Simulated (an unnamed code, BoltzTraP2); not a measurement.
# Strain and the band edges of TlCuI2 (invented, started as CuAu-ordered zincblende)

What does a small strain do to the gap and valleys of TlCuI2 (invented, started as CuAu-ordered zincblende)? The cell was relaxed beforehand at this level; its volume lies 19.4 % over that of the starting entry.

Program: the unnamed code. Level of theory: DFT PBE, scalar-relativistic, plane waves, PAW. Results are calculated unless marked as measured.

## 1. The structure

Symmetry: P-4m2, No. 115, tetragonal system. Conventional cell: a = 4.540 Å, b = 4.540 Å, c = 7.872 Å, α = 90.00°, β = 90.00°, γ = 90.00°. Nearest to Cu lie 4 I at 2.66 Å. Nearest to Tl lie 4 I at 3.41 Å. Nearest to I lie 2 Cu at 2.66 Å and 2 Tl at 3.41 Å. Farther neighbours and most contacts between anions are not listed.

Structure file:

```cif
data_structure
_symmetry_space_group_name_H-M 'P 1'
_symmetry_Int_Tables_number 1
_cell_length_a 4.5404
_cell_length_b 4.5404
_cell_length_c 7.8723
_cell_angle_alpha 90.000
_cell_angle_beta 90.000
_cell_angle_gamma 90.000
_cell_volume 162.29
loop_
_atom_site_label
_atom_site_type_symbol
_atom_site_fract_x
_atom_site_fract_y
_atom_site_fract_z
_atom_site_occupancy
Cu1 Cu 0.00000 0.00000 0.00000 1
Tl2 Tl 0.50000 0.50000 0.50000 1
I3 I 0.00000 0.50000 0.17687 1
I4 I 0.50000 0.00000 0.82313 1
```

## 2. Tight relaxation

The runs that follow take small differences, which need a base closer to rest than an ordinary relaxation gives.

Contents of input.yaml:

```yaml
crystal:
  lattice:
    - [4.5403956348, 0.0, 0.0]
    - [0.0, 4.5403956348, 0.0]
    - [0.0, 0.0, 7.8722726785]
  atoms:
    - { symbol: Cu, position: [0.0, 0.0, 0.0] }
    - { symbol: Tl, position: [0.5, 0.5, 0.5] }
    - { symbol: I, position: [0.0, 0.5, 0.1768695225] }
    - { symbol: I, position: [0.5, 0.0, 0.8231304775] }
kpoints:
  mp_grid: { grid: [6, 6, 4] }
hamiltonian:
  xc: pbe
scf:
  occupations: { method: fixed }
output:
  forces: true
  stress: true
  eigenvalues: true
relax:
  adjacent_minimum: "off"
  f_tol: 0.001
  max_steps: 60
  cell: { stress_tol: 0.01 }
```

Command:

```
$ dft run input.yaml --threads 2 --pin off --max-ram 5120MiB --backend cpu --events-out ev --progress --plain --runs-dir out
```

Numbers of over 12 decimals in the logs are rounded to 6 here.

Log:

```text
Engine: dft, aarch64-unknown-linux-gnu
Pseudopotentials: kind: paw
Pseudopotential: Cu, paw, valence charge 19, recommended cutoff 420 eV (normal), Cu.paw
Pseudopotential: Tl, paw, valence charge 13, recommended cutoff 420 eV (normal), Tl.paw
Pseudopotential: I, paw, valence charge 17, recommended cutoff 420 eV (normal), I.paw
Functional definition: PBE
  parameter kappa = 0.804
[...]
F+E_penalty+E_count = -33096.44100220 eV   max|allowed force component| = 6.954e-4 eV/Å   (the final SCF, on the basis selected at the relaxed cell)
  cell:  # Å, volume = 162.2242 Å³
    - [4.542224, 0.0, 0]
    - [0.0, 4.542224, 0.0]
    - [0, 0.0, 7.862820]
  atoms:
    - { symbol: Cu, position: [0, 0.0, 0.0] }
    - { symbol: Tl, position: [0.500000, 0.500000, 0.5] }
    - { symbol: I, position: [0, 0.500000, 0.176978] }
    - { symbol: I, position: [0.500000, 0.0, 0.823022] }
[key lines of the parts left out:]
SCF converged after 9 iterations
Free energy (F): -33096.441002 eV
Fermi energy:    5.168872 eV
P = ⅓ Tr σ = 0.0029 GPa (0.029 kbar)
```

Run time: 34 s. Hardware: 2 threads of Arm Neoverse V2, shared host; peak memory 0.49 GiB.

Step by step:

```
step  energy less that of the first step (eV)  largest force component (eV/Å)  pressure (GPa)  volume (Å³)
   1                                   0.0000                          0.0049           -0.01       162.29
   2                                   0.0000                          0.0009            0.00       162.25
   3                                   0.0000                          0.0007            0.00       162.22
  4*                                   0.0000                          0.0007            0.00       162.22
```

Relaxation steps marked * repeat the geometry before them on a plane-wave basis chosen anew for their cell, so energy and pressure can jump there.

Forces are held to the 8 operations that the run works with; a distortion that breaks them can't arise in this run.

```
conventional cell, symmetrised  before  after  change
                         a (Å)   4.540  4.542  +0.0 %
                         b (Å)   4.540  4.542  +0.0 %
                         c (Å)   7.872  7.863  -0.1 %
              volume (Å³/atom)   40.57  40.56  -0.0 %
```

The relaxed structure:

```xyz
4
Lattice="4.5422 0.0000 0.0000 0.0000 4.5422 0.0000 0.0000 0.0000 7.8628" Properties=species:S:1:pos:R:3 pbc="T T T"
Cu    0.0000    0.0000    0.0000
Tl    2.2711    2.2711    3.9314
I     0.0000    2.2711    1.3915
I     2.2711    0.0000    6.4713
```

Numbers from this step:

```yaml
free_energy: -33096.4410 eV
pressure: 0.002906 GPa
energy_per_atom: -8274.1103 eV
volume_per_atom: 40.56 Å³
vbm_k: 0, 0, -0.5
cbm_k: 0, -0.5, -0.5
gap_on_the_ground_state_mesh: 0.9566 eV
direct_gap_on_the_ground_state_mesh: 1.529 eV
```

## 3. Effective masses

Central differences along 13 directions give the curvature at each extremum. Two step lengths are used, which the caption names.

Contents of input.yaml:

```yaml
crystal:
  lattice:
    - [4.5422244823, 0.0, 0.0]
    - [0.0, 4.5422244823, 0.0]
    - [0.0, 0.0, 7.8628202676]
  atoms:
    - { symbol: Cu, position: [0.0, 0.0, 0.0] }
    - { symbol: Tl, position: [0.5, 0.5, 0.5] }
    - { symbol: I, position: [0.0, 0.5, 0.1769777429] }
    - { symbol: I, position: [0.5, 0.0, 0.8230222571] }
kpoints:
  mp_grid: { grid: [6, 6, 4] }
hamiltonian:
  xc: pbe
scf:
  occupations: { method: gaussian, width: 0.01 }
  n_extra_bands: 10
output:
  eigenvalues: true
  eigenstates:
    kpoints:
      - [0.0, -0.5, -0.5]
      - [0.00578334, -0.5, -0.5]
      - [0.0, -0.49421666, -0.5]
      - [0.0, -0.5, -0.489988746]
      - [0.004089439, -0.495910561, -0.5]
      - [0.004089439, -0.504089439, -0.5]
      - [0.004089439, -0.5, -0.492920975]
      - [0.004089439, -0.5, -0.507079025]
      [... 257 more points cut here ...]
checkpoint:
  read: start.run
  write: ck
  compress: false
  write_wavefunctions: false
  write_every: 100000
```

Log:

```text
Warning: checkpoint.read: basis.xc_grid differs: saved 2, current 1 (points along each axis for each point of the dense box; where the key is left out runs that use forces, runs that use the stress, dielectric runs by a finite field, finite-displacement phonons, runs of phonons.displacement_patterns under a GGA or a meta-GGA, phonons by method: dfpt, dielectric runs by the response, runs on support functions, runs on [...]
[...]
--- Band table (eV; the first three rows and the last of 30) ---
  k-point 0: bands = [... 29 lower, 3.9325, 4.6407, 4.8853, 4.8853, 7.6825, 8.0027, 8.4881, 8.4881, ... 6 higher]
  k-point 1: bands = [... 29 lower, 3.8921, 4.8323, 4.8323, 4.8758, 7.3369, 8.1470, 8.6534, 8.6534, ... 6 higher]
  k-point 2: bands = [... 29 lower, 3.8597, 4.7808, 4.7808, 5.1689, 6.9438, 8.3189, 8.5606, 8.8376, ... 6 higher]
  k-point 29: bands = [... 29 lower, 3.7897, 3.8756, 4.0707, 4.0775, 7.1382, 7.1382, 8.6218, 9.3719, ... 6 higher]
[key lines of the parts left out:]
SCF converged after 3 iterations
Free energy (F): -33096.441038 eV
Fermi energy:    5.647176 eV
```

Elapsed: 71 s, on 2 threads; peak memory 1 GiB.

This step gave:

| Quantity | Value |
| --- | --- |
| gap | 0.9567 eV |
| gap on the ground-state mesh | 0.9567 eV |
| least direct gap at the extrema | 1.529 eV |

Principal masses from central differences at 0.008 and 0.03 1/Å; none where several bands meet, where no mass tensor could be fitted or where the gap at the point is too small for a parabola. Band extrema:

```
      band  point    k1    k2    k3  valleys in the zone  degeneracy  E - E_VBM (eV)  direct gap there (eV)  m1 (m_e)  m2 (m_e)  m3 (m_e)  DOS mass of one valley (m_e)  conductivity mass (m_e)  non-parabolicity (1/eV)
conduction      R     0  -0.5  -0.5                    2           1          0.9567                  1.529     0.295     0.472     0.474                         0.404                    0.394                        -
conduction      M  -0.5  -0.5     0                    1           2            1.45                  2.226         -         -         -                             -                        -                        -
conduction      Z     0     0  -0.5                    1           1           1.775                  1.775     0.279     0.311     0.311                           0.3                      0.3                        -
   valence      Z     0     0  -0.5                    1           1               0                  1.775      0.36      60.9      60.9                            11                     1.07                        -
   valence      Γ     0     0     0                    1           2         -0.2835                  2.797         -         -         -                             -                        -                        -
```

The refined gap is 0.957 eV, within a few meV of the value on the ground-state mesh. Spin–orbit coupling is left out, and with these heavy atoms it can move the edges and change the masses.

## 4. Strained cell: uniform, +0.5 %

Uniform scaling of the cell gives the volume potentials and the stiffness against it.

The cell differs from the one that the last finished run ended in (a 4.542 → 4.565 Å, b 4.542 → 4.565 Å, c 7.863 → 7.902 Å).

Contents of input.yaml:

```yaml
crystal:
  lattice:
    - [4.5649356047, 0.0, 0.0]
    - [0.0, 4.5649356047, 0.0]
    - [0.0, 0.0, 7.902134369]
  atoms:
    - { symbol: Cu, position: [0.0, 0.0, 0.0] }
    - { symbol: Tl, position: [0.5, 0.5, 0.5] }
    - { symbol: I, position: [0.0, 0.5, 0.1769777429] }
    - { symbol: I, position: [0.5, 0.0, 0.8230222571] }
kpoints:
  mp_grid: { grid: [6, 6, 4] }
hamiltonian:
  xc: pbe
scf:
  occupations: { method: gaussian, width: 0.01 }
  n_extra_bands: 8
output:
  forces: true
  stress: true
  eigenvalues: true
  eigenstates:
    kpoints: [[0.0, 0.5, 0.5], [0.5, 0.0, 0.5], [0.5, 0.5, 0.0], [0.0, 0.0, 0.5]]
  write_potential: true
  volumetric_format: npy
relax:
  adjacent_minimum: "off"
  f_tol: 0.002
  max_steps: 30
```

Log:

```text
[...]
k-point 29: bands = [... 29 lower, 3.6794, 3.7111, 3.9550, 3.9651, 6.9685, 6.9685, 8.4453, 9.2034, ... 4 higher]
--- Relaxed structure (2 steps of the walk, 2 accepted, 0 SCFs on fresh bases) ---
  F+E_penalty+E_count = -33096.43884522 eV   max|allowed force component| = 7.017e-4 eV/Å
  atoms:
    - { symbol: Cu, position: [0, 0.0, 0.0] }
    - { symbol: Tl, position: [0.5, 0.5, 0.5] }
    - { symbol: I, position: [0, 0.5, 0.176445] }
    - { symbol: I, position: [0.5, 0.0, 0.823555] }
[key lines of the parts left out:]
SCF converged after 6 iterations
Free energy (F): -33096.438845 eV
Fermi energy:    5.490550 eV
P = ⅓ Tr σ = -0.2812 GPa (-2.812 kbar)
```

Run time: 19 s. Hardware: 2 threads; peak memory 0.5 GiB; 38 s of CPU time.

No atom moved by 0.005 Å in the relaxation.

From the run's Fermi level; bands 1 to 33 are filled. Levels at the listed points:

```
 k1   k2   k3  band 31 (eV)  band 32 (eV)  band 33 (eV)  band 34 (eV)  band 35 (eV)  band 36 (eV)
  0  0.5  0.5        -1.377        -1.074        -1.027        0.4853          2.92         3.143
0.5    0  0.5        -1.377        -1.074        -1.027        0.4853          2.92         3.143
0.5  0.5    0        -1.799        -1.504        -1.232        0.9795        0.9795         2.909
  0    0  0.5       -0.8467       -0.8467       -0.4852         1.274         2.666         2.935
```

The pressure is -0.28 GPa.

## 5. Strained cell: uniform, -0.5 %

The same strain reversed: the difference of the two runs gives the linear term.

The cell differs from the one that the last finished run ended in (a 4.565 → 4.520 Å, b 4.565 → 4.520 Å, c 7.902 → 7.824 Å).

input.yaml: that of step 4 with these lines changed.

```diff
@@ -2,5 +2,5 @@
   lattice:
-    - [4.5649356047, 0.0, 0.0]
-    - [0.0, 4.5649356047, 0.0]
-    - [0.0, 0.0, 7.902134369]
+    - [4.5195133599, 0.0, 0.0]
+    - [0.0, 4.5195133599, 0.0]
+    - [0.0, 0.0, 7.8235061663]
   atoms:
```

Log:

```text
[...]
Crystal: 4 atoms, lattice volume = 159.803 Å³
Basis set: ecut = 420 eV, 3099 PW (Γ), exchange–correlation on 64×64×108 points (8 copies of the dense FFT grid, shifted against one another)
Bands: 41, of which v1, the nominal top of the filled ones, is band 33 counted from 1 (32 counted from 0)
Symmetry: 8 space group operations
[...]
k-point 29: bands = [... 29 lower, 3.9020, 4.0448, 4.1886, 4.1920, 7.3108, 7.3108, 8.8008, 9.5430, ... 4 higher]
--- Relaxed structure (3 steps of the walk, 3 accepted, 0 SCFs on fresh bases) ---
  F+E_penalty+E_count = -33096.43865206 eV   max|allowed force component| = 1.226e-3 eV/Å
  atoms:
    - { symbol: Cu, position: [0, 0.0, 0.0] }
    - { symbol: Tl, position: [0.5, 0.5, 0.5] }
    - { symbol: I, position: [0, 0.5, 0.177518] }
    - { symbol: I, position: [0.5, 0.0, 0.822482] }
[key lines of the parts left out:]
SCF converged after 2 iterations
Free energy (F): -33096.438652 eV
Fermi energy:    5.807430 eV
P = ⅓ Tr σ = 0.3105 GPa (3.105 kbar)
```

It took 24 s on 2 threads; peak memory 0.49 GiB; 48 s of CPU time.

Hardly anything moved in the relaxation; the energy changed by under 0.2 meV an atom.

From the run's Fermi level; bands 1 to 33 are filled. Levels at the listed points:

```
 k1   k2   k3  band 31 (eV)  band 32 (eV)  band 33 (eV)  band 34 (eV)  band 35 (eV)  band 36 (eV)
  0  0.5  0.5        -1.433        -1.132        -1.075        0.4706         2.967         3.219
0.5    0  0.5        -1.433        -1.132        -1.075        0.4706         2.967         3.219
0.5  0.5    0        -1.892        -1.593        -1.276        0.9629        0.9629         2.881
  0    0  0.5       -0.8868       -0.8868       -0.4706         1.319         2.676          2.89
```

The pressure is 0.31 GPa.

## 6. Strained cell: along x, +0.5 %

A stretch along x gives the potentials and stresses for that axis.

The cell differs from the one that the last finished run ended in (a 4.520 → 4.565 Å, b 4.520 → 4.542 Å, c 7.824 → 7.863 Å).

input.yaml: that of step 5 with these lines changed.

```diff
@@ -2,5 +2,5 @@
   lattice:
-    - [4.5195133599, 0.0, 0.0]
-    - [0.0, 4.5195133599, 0.0]
-    - [0.0, 0.0, 7.8235061663]
+    - [4.5649356047, 0.0, 0.0]
+    - [0.0, 4.5422244823, 0.0]
+    - [0.0, 0.0, 7.8628202676]
   atoms:
```

Log:

```text
[...]
Crystal: 4 atoms, lattice volume = 163.035 Å³
Basis set: ecut = 420 eV, 3183 PW (Γ), exchange–correlation on 64×64×108 points (8 copies of the dense FFT grid, shifted against one another)
Bands: 41, of which v1, the nominal top of the filled ones, is band 33 counted from 1 (32 counted from 0)
Symmetry: 4 space group operations
[...]
k-point 47: bands = [... 29 lower, 3.7517, 3.8274, 4.0305, 4.0403, 7.0793, 7.1023, 8.5688, 9.3253, ... 4 higher]
--- Relaxed structure (4 steps of the walk, 4 accepted, 0 SCFs on fresh bases) ---
  F+E_penalty+E_count = -33096.44069650 eV   max|allowed force component| = 9.424e-4 eV/Å
  atoms:
    - { symbol: Cu, position: [0.0, 0.0, -0.000345013] }
    - { symbol: Tl, position: [0.5, 0.5, 0.499895] }
    - { symbol: I, position: [0.0, 0.5, 0.176922] }
    - { symbol: I, position: [0.5, 0.0, 0.823528] }
[key lines of the parts left out:]
SCF converged after 5 iterations
Free energy (F): -33096.440697 eV
Fermi energy:    5.597005 eV
P = ⅓ Tr σ = -0.0827 GPa (-0.827 kbar)
```

Wall time 53 s (2 threads); peak memory 0.56 GiB; 1.7 min of CPU time.

Hardly anything moved in the relaxation; the energy changed by under 0.2 meV an atom.

From the run's Fermi level; bands 1 to 33 are filled. Levels at the listed points:

```
 k1   k2   k3  band 31 (eV)  band 32 (eV)  band 33 (eV)  band 34 (eV)  band 35 (eV)  band 36 (eV)
  0  0.5  0.5        -1.402        -1.094        -1.058        0.4834         2.908         3.165
0.5    0  0.5        -1.399        -1.093        -1.041        0.4912         2.949         3.171
0.5  0.5    0        -1.833        -1.534         -1.25        0.9679        0.9862         2.904
  0    0  0.5       -0.8723       -0.8591       -0.4834         1.287         2.656         2.917
```

## 7. Strained cell: along x, -0.5 %

The same strain reversed: the difference of the two runs gives the linear term.

The cell differs from the one that the last finished run ended in (a 4.565 → 4.520 Å).

input.yaml: that of step 6 with these lines changed.

```diff
@@ -2,3 +2,3 @@
   lattice:
-    - [4.5649356047, 0.0, 0.0]
+    - [4.5195133599, 0.0, 0.0]
     - [0.0, 4.5422244823, 0.0]
```

Log:

```text
[...]
Crystal: 4 atoms, lattice volume = 161.413 Å³
Basis set: ecut = 420 eV, 3163 PW (Γ), exchange–correlation on 64×64×108 points (8 copies of the dense FFT grid, shifted against one another)
Bands: 41, of which v1, the nominal top of the filled ones, is band 33 counted from 1 (32 counted from 0)
Symmetry: 4 space group operations
[...]
k-point 47: bands = [... 29 lower, 3.8321, 3.9239, 4.1114, 4.1152, 7.1735, 7.1975, 8.6747, 9.4197, ... 4 higher]
--- Relaxed structure (4 steps of the walk, 4 accepted, 0 SCFs on fresh bases) ---
  F+E_penalty+E_count = -33096.44063802 eV   max|allowed force component| = 1.039e-3 eV/Å
  atoms:
    - { symbol: Cu, position: [0.0, 0.0, 0.000367134] }
    - { symbol: Tl, position: [0.5, 0.5, 0.500115] }
    - { symbol: I, position: [0.0, 0.5, 0.176984] }
    - { symbol: I, position: [0.5, 0.0, 0.822535] }
[key lines of the parts left out:]
SCF converged after 5 iterations
Free energy (F): -33096.440638 eV
Fermi energy:    5.693621 eV
P = ⅓ Tr σ = 0.0918 GPa (0.918 kbar)
```

Run time: 53 s. Hardware: 2 threads; peak memory 0.56 GiB.

No atom moved by 0.005 Å in the relaxation.

From the run's Fermi level; bands 1 to 33 are filled. Levels at the listed points:

```
 k1   k2   k3  band 31 (eV)  band 32 (eV)  band 33 (eV)  band 34 (eV)  band 35 (eV)  band 36 (eV)
  0  0.5  0.5        -1.402        -1.107        -1.039        0.4775         2.985         3.203
0.5    0  0.5        -1.407        -1.107        -1.056        0.4691         2.942         3.195
0.5  0.5    0        -1.848        -1.556        -1.255        0.9611        0.9799         2.893
  0    0  0.5       -0.8693       -0.8558       -0.4691          1.31         2.689         2.917
```

## 8. Strained cell: along z, +0.5 %

A stretch along z gives the potentials and stresses for that axis.

The cell differs from the one that the last finished run ended in (a 4.520 → 4.542 Å, c 7.863 → 7.902 Å).

input.yaml: that of step 7 with these lines changed.

```diff
@@ -2,5 +2,5 @@
   lattice:
-    - [4.5195133599, 0.0, 0.0]
+    - [4.5422244823, 0.0, 0.0]
     - [0.0, 4.5422244823, 0.0]
-    - [0.0, 0.0, 7.8628202676]
+    - [0.0, 0.0, 7.902134369]
   atoms:
```

Log:

```text
[...]
Crystal: 4 atoms, lattice volume = 163.035 Å³
Basis set: ecut = 420 eV, 3195 PW (Γ), exchange–correlation on 64×64×108 points (8 copies of the dense FFT grid, shifted against one another)
Bands: 41, of which v1, the nominal top of the filled ones, is band 33 counted from 1 (32 counted from 0)
Symmetry: 8 space group operations
[...]
k-point 29: bands = [... 29 lower, 3.7589, 3.8058, 4.0350, 4.0392, 7.0621, 7.0621, 8.5505, 9.2966, ... 4 higher]
--- Relaxed structure (2 steps of the walk, 2 accepted, 0 SCFs on fresh bases) ---
  F+E_penalty+E_count = -33096.44053611 eV   max|allowed force component| = 1.041e-3 eV/Å
  atoms:
    - { symbol: Cu, position: [0.0, 0.0, 0.0] }
    - { symbol: Tl, position: [0.5, 0.5, 0.5] }
    - { symbol: I, position: [0.0, 0.5, 0.1769777429] }
    - { symbol: I, position: [0.5, 0.0, 0.8230222571] }
[key lines of the parts left out:]
SCF converged after 4 iterations
Free energy (F): -33096.440536 eV
Fermi energy:    5.585720 eV
P = ⅓ Tr σ = -0.1165 GPa (-1.165 kbar)
```

Elapsed: 19 s, on 2 threads; peak memory 0.49 GiB.

From the run's Fermi level; bands 1 to 33 are filled. Levels at the listed points:

```
 k1   k2   k3  band 31 (eV)  band 32 (eV)  band 33 (eV)  band 34 (eV)  band 35 (eV)  band 36 (eV)
  0  0.5  0.5         -1.38        -1.087        -1.025        0.4715         2.955         3.174
0.5    0  0.5         -1.38        -1.087        -1.025        0.4715         2.955         3.174
0.5  0.5    0        -1.814        -1.525        -1.237        0.9735        0.9735         2.898
  0    0  0.5       -0.8433       -0.8433       -0.4714         1.297         2.701         2.934
```

[end of part 1 of 2]

[Launcher and loader lines and one remark on files are left out of these logs.]

[Logs are printed without paths, hosts, clocks, repeated set-up lines and the standing remarks that a program may print on its own settings, such as how far it seeks lower states.]

[Hosts, paths, dates, database ids (printed as entryN), source tags and the programs' standing remarks are cut or masked in the printed files.]
